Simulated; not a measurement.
# Residual resistivity of an alloy: Au(111) with 4 layers of random Au-Mo, 2x2, part 2 of 2

Wanted: resistance against the alloy's length, first Au(111) with 4 layers of random Au-Mo, 2x2.

unnamed code; plane-wave DFT, PBE, PAW files; ballistic transport by layer matching (Landauer), zero bias; PAW set soft_1.

So far. Step 3 (With 8 alloy layers): Over the solved energies the transmission per spin lies between 0.974 and 1.00, out of 3.21 channels of the lead on average (up to 3.21).

### Step 4. With 12 alloy layers

In 12 layers a share of 0.75 of the sites is given to Mo at random. A fresh draw is used; the growth of the resistance with length is what counts.

System of this step: Au(111) with 12 layers of random Au-Mo, 2x2. The cell holds 72 atoms: 36 Au and 36 Mo. Its edges and angles: a = 5.768 Å, b = 5.768 Å, c = 42.382 Å, α = 90.0°, β = 90.0°, γ = 120.0°. It derives from Au. Regions: lead, 24 atoms (24 Au); scattering region, 48 atoms (36 Mo and 12 Au). The structure is stacked along c, and the current runs across the ab planes.

File input.yaml:

```yaml
crystal:
  lattice:
    - [5.7675164607, 0.0, 0.0]
    - [-2.8837582304, 4.9948157718, 0.0]
    - [0.0, 0.0, 42.3824172358]
  atoms:
    - { symbol: Au, position: [0.0, 0.0, 0.0277777778] }
    - { symbol: Au, position: [0.0, 0.5, 0.0277777778] }
    - { symbol: Au, position: [0.5, 0.0, 0.0277777778] }
    - { symbol: Au, position: [0.5, 0.5, 0.0277777778] }
    - { symbol: Au, position: [0.1666666667, 0.3333333333, 0.0833333333] }
    - { symbol: Au, position: [0.1666666667, 0.8333333333, 0.0833333333] }
    - { symbol: Au, position: [0.6666666667, 0.3333333333, 0.0833333333] }
    - { symbol: Au, position: [0.6666666667, 0.8333333333, 0.0833333333] }
    - { symbol: Au, position: [0.3333333333, 0.1666666667, 0.1388888889] }
    - { symbol: Au, position: [0.3333333333, 0.6666666667, 0.1388888889] }
    - { symbol: Au, position: [0.8333333333, 0.1666666667, 0.1388888889] }
    - { symbol: Au, position: [0.8333333333, 0.6666666667, 0.1388888889] }
    - { symbol: Mo, position: [0.0, 0.0, 0.1944444444] }
    - { symbol: Mo, position: [0.0, 0.5, 0.1944444444] }
    - { symbol: Mo, position: [0.5, 0.0, 0.1944444444] }
    - { symbol: Mo, position: [0.5, 0.5, 0.1944444444] }
    - { symbol: Mo, position: [0.1666666667, 0.3333333333, 0.25] }
    - { symbol: Mo, position: [0.1666666667, 0.8333333333, 0.25] }
    - { symbol: Au, position: [0.6666666667, 0.3333333333, 0.25] }
    - { symbol: Mo, position: [0.6666666667, 0.8333333333, 0.25] }
    - { symbol: Mo, position: [0.3333333333, 0.1666666667, 0.3055555556] }
    - { symbol: Mo, position: [0.3333333333, 0.6666666667, 0.3055555556] }
    - { symbol: Mo, position: [0.8333333333, 0.1666666667, 0.3055555556] }
    - { symbol: Mo, position: [0.8333333333, 0.6666666667, 0.3055555556] }
    - { symbol: Mo, position: [0.0, 0.0, 0.3611111111] }
    - { symbol: Au, position: [0.0, 0.5, 0.3611111111] }
    - { symbol: Mo, position: [0.5, 0.0, 0.3611111111] }
    - { symbol: Mo, position: [0.5, 0.5, 0.3611111111] }
    - { symbol: Mo, position: [0.1666666667, 0.3333333333, 0.4166666667] }
    - { symbol: Mo, position: [0.1666666667, 0.8333333333, 0.4166666667] }
    - { symbol: Mo, position: [0.6666666667, 0.3333333333, 0.4166666667] }
    - { symbol: Mo, position: [0.6666666667, 0.8333333333, 0.4166666667] }
    - { symbol: Mo, position: [0.3333333333, 0.1666666667, 0.4722222222] }
    - { symbol: Mo, position: [0.3333333333, 0.6666666667, 0.4722222222] }
    - { symbol: Mo, position: [0.8333333333, 0.1666666667, 0.4722222222] }
    - { symbol: Au, position: [0.8333333333, 0.6666666667, 0.4722222222] }
    - { symbol: Au, position: [0.0, 0.0, 0.5277777778] }
    - { symbol: Mo, position: [0.0, 0.5, 0.5277777778] }
    - { symbol: Au, position: [0.5, 0.0, 0.5277777778] }
    - { symbol: Au, position: [0.5, 0.5, 0.5277777778] }
    - { symbol: Mo, position: [0.1666666667, 0.3333333333, 0.5833333333] }
    - { symbol: Mo, position: [0.1666666667, 0.8333333333, 0.5833333333] }
    - { symbol: Mo, position: [0.6666666667, 0.3333333333, 0.5833333333] }
    - { symbol: Mo, position: [0.6666666667, 0.8333333333, 0.5833333333] }
    - { symbol: Mo, position: [0.3333333333, 0.1666666667, 0.6388888889] }
    - { symbol: Mo, position: [0.3333333333, 0.6666666667, 0.6388888889] }
    - { symbol: Mo, position: [0.8333333333, 0.1666666667, 0.6388888889] }
    - { symbol: Mo, position: [0.8333333333, 0.6666666667, 0.6388888889] }
    - { symbol: Au, position: [0.0, 0.0, 0.6944444444] }
    - { symbol: Au, position: [0.0, 0.5, 0.6944444444] }
    - { symbol: Mo, position: [0.5, 0.0, 0.6944444444] }
    - { symbol: Au, position: [0.5, 0.5, 0.6944444444] }
    - { symbol: Mo, position: [0.1666666667, 0.3333333333, 0.75] }
    - { symbol: Au, position: [0.1666666667, 0.8333333333, 0.75] }
    - { symbol: Mo, position: [0.6666666667, 0.3333333333, 0.75] }
    - { symbol: Mo, position: [0.6666666667, 0.8333333333, 0.75] }
    - { symbol: Au, position: [0.3333333333, 0.1666666667, 0.8055555556] }
    - { symbol: Mo, position: [0.3333333333, 0.6666666667, 0.8055555556] }
    - { symbol: Au, position: [0.8333333333, 0.1666666667, 0.8055555556] }
    - { symbol: Mo, position: [0.8333333333, 0.6666666667, 0.8055555556] }
    - { symbol: Au, position: [0.0, 0.0, 0.8611111111] }
    - { symbol: Au, position: [0.0, 0.5, 0.8611111111] }
    - { symbol: Au, position: [0.5, 0.0, 0.8611111111] }
    - { symbol: Au, position: [0.5, 0.5, 0.8611111111] }
    - { symbol: Au, position: [0.1666666667, 0.3333333333, 0.9166666667] }
    - { symbol: Au, position: [0.1666666667, 0.8333333333, 0.9166666667] }
    - { symbol: Au, position: [0.6666666667, 0.3333333333, 0.9166666667] }
    - { symbol: Au, position: [0.6666666667, 0.8333333333, 0.9166666667] }
    - { symbol: Au, position: [0.3333333333, 0.1666666667, 0.9722222222] }
    - { symbol: Au, position: [0.3333333333, 0.6666666667, 0.9722222222] }
    - { symbol: Au, position: [0.8333333333, 0.1666666667, 0.9722222222] }
    - { symbol: Au, position: [0.8333333333, 0.6666666667, 0.9722222222] }
kpoints:
  mp_grid: { grid: [5, 5, 1] }
hamiltonian:
  xc: pbe
  pseudopotentials: { kind: paw, paw: { folder: soft_1 } }
scf:
  occupations: { method: fermi_dirac, width: 0.1 }
output:
  transmission:
    leads: [[0, 4]]
    kmesh: [10, 10]
    e_range: [-0.05, 0.05]
    de: 0.05
  write_potential: true
  write_density: true
  volumetric_format: npy
```

Started as:

```sh
$ dft run input.yaml --threads 4 --pin off --max-ram 15360MiB --backend cpu --events-out ev --progress --plain --runs-dir out
```

Numbers of over 12 decimals in the logs are rounded to 6 here.

The program printed:

```text
[...]
Crystal: 72 atoms, lattice volume = 1220.939 Å³
Basis set: ecut = 420 eV, 23937 PW (Γ)
Bands: 713, of which v1, the nominal top of the filled ones, is band 594 counted from 1 (593 counted from 0)
Symmetry: 1 space group operations
[...]
k-points: 13 of 25 (time reversal used)
[...]
SCF iter   1: F=—  HF=-652008.778578 eV  |F-HF|=—  |Δ(HF+E_count)|=         —  Δρ=2.29e-1  dr2=2.50e4  ethr=3.10e-3  ⟨swp⟩=4.7  Hψ=26589  notcnv=0  defer=94
[...]
SCF iter  14: F=-651844.759892 eV  HF=-651844.759892 eV  |F-HF|=4.05e-8  |Δ(HF+E_count)|=   1.44e-8  Δρ=4.73e-7  dr2=4.19e-8  ethr=8.42e-12  ⟨swp⟩=8.2  Hψ=26941  notcnv=0
SCF 1 converged in 14 iterations: F = -651844.759892 eV  dr2 = 4.19e-8
[...]
transmission: 350 of 3484 steps passed
transmission: 700 of 3484 steps passed
[...]
transmission: 3484 of 3484 steps passed
SCF converged after 14 iterations
Free energy (F): -651844.759892 eV
[...]
Internal energy: -651842.761115 eV  (E = F + TS)
E sigma→0 (E₀):  -651843.760504 eV
Entropy (-TS):   -1.998778 eV (-27.761 meV/atom)
Fermi energy:    19.866270 eV
[...]
--- Band table (eV; the first three rows and the last of 13) ---
  k-point 0: bands = [... 590 lower, 20.0892, 20.1134, 20.1379, 20.1924, 20.2677, 20.3088, 20.3344, 20.3726, ... 115 higher]
  k-point 1: bands = [... 590 lower, 19.8377, 19.8505, 19.8783, 19.9230, 19.9320, 19.9697, 19.9921, 20.0401, ... 115 higher]
  k-point 2: bands = [... 590 lower, 19.6880, 19.7147, 19.7322, 19.7655, 19.8080, 19.8650, 19.8888, 19.9273, ... 115 higher]
  k-point 12: bands = [... 590 lower, 19.7182, 19.7697, 19.8026, 19.8373, 19.8891, 19.9116, 19.9292, 19.9791, ... 115 higher]
--- Transmission ---
  basis      : 253 plane waves across, 67 finite elements along
  points     : 52, standing for a mesh of 10 x 10
[...]
channels       : 3.210000e0 a spin
[...]
junction   : crystal 0 to crystal 0, 0.70 to 40.73 Å
    transmission   : 7.795730e-1 a spin
[...]
```

Run time: 33 min. Hardware: 4 threads of Arm Neoverse V1, shared host; peak memory 8.7 GiB.

Numbers from this step:

```
free energy                                   : -651844.7599 eV
energy at zero smearing                       : -651843.7605 eV
Fermi energy                                  : 19.87 eV
transmission per spin nearest the Fermi level : 0.7796
step of the lead's potential                  : 11.4 meV
```

Per spin. The transmission, zone mean by energy, zero at the Fermi level:

```csv
energy (eV),"transmission, zone mean"
-0.0500,0.833
0.0000,0.780
0.0500,0.795
```

Over the solved energies the transmission per spin lies between 0.780 and 0.833, out of 3.21 channels of the lead on average (up to 3.21).

### Step 5. The fit

This step: plane-wave DFT, PBE, PAW files; ballistic transport by layer matching (Landauer), zero bias; residual resistivity from the slope of the area resistance, atoms on the host's lattice; PAW set soft_1.

Numbers from this step:

```yaml
resistivity: 85.09 µΩ cm
intercept: 1.045 fΩ m²
scatter_about_the_fit: 0.03490 fΩ m²
```

Resistance, by row:

```csv
run,length (Å),T,channels N,RA (fΩ m²)
n4,9.418,1.227,3.21,1.871
n8,18.84,0.9896,3.21,2.599
n12,28.25,0.8026,3.21,3.474
```

The area resistance by length of the alloy:

```csv
length of the alloy (Å),area resistance (fΩ m²)
9.42,1.87
18.84,2.60
28.25,3.47
```

The area resistance goes from 1.9 to 3.5 fΩ m² between 9.4 and 28.3 Å, a slope of 85 µΩ cm.

By hand from the end points: (3.474 − 1.871) fΩ m² / (28.25 − 9.42) Å = 85 µΩ cm, since 1 fΩ m² per Å is 1000 µΩ cm.

### Step 6. Outcome

| Quantity | Value |
| --- | --- |
| resistivity from the slope | 85.1 µΩ cm |
| area resistance over 9.42 Å | 1.87 fΩ m² |
| area resistance over 18.8 Å | 2.60 fΩ m² |
| area resistance over 28.3 Å | 3.47 fΩ m² |

What this shows: The slope gives 85 µΩ cm. The points scatter by 0.035 fΩ m² about the line, with one random draw a length in a 2x2 cell, so the slope is a rough value. Read with a model of isotropic scattering on a spherical Fermi surface and the lead's 0.86×10¹⁵ S/m², this slope means a mean free path near 10 Å (a rough figure, since the alloy's own channel count differs); over these lengths the model's slope is within 3 % of its bulk resistivity. The atoms sit on the host's lattice, so scattering by size misfit is left out. With 75 % of Mo, whose own structure is another, this is a hypothetical phase. Spin-orbit coupling is left out, which matters for Au.

[Logs are printed without paths, hosts, clocks, repeated set-up lines and the standing remarks that a program may print on its own settings, such as how far it seeks lower states.]

[Hosts, paths, dates, database ids (printed as entryN), source tags and the programs' standing remarks are cut or masked in the printed files.]
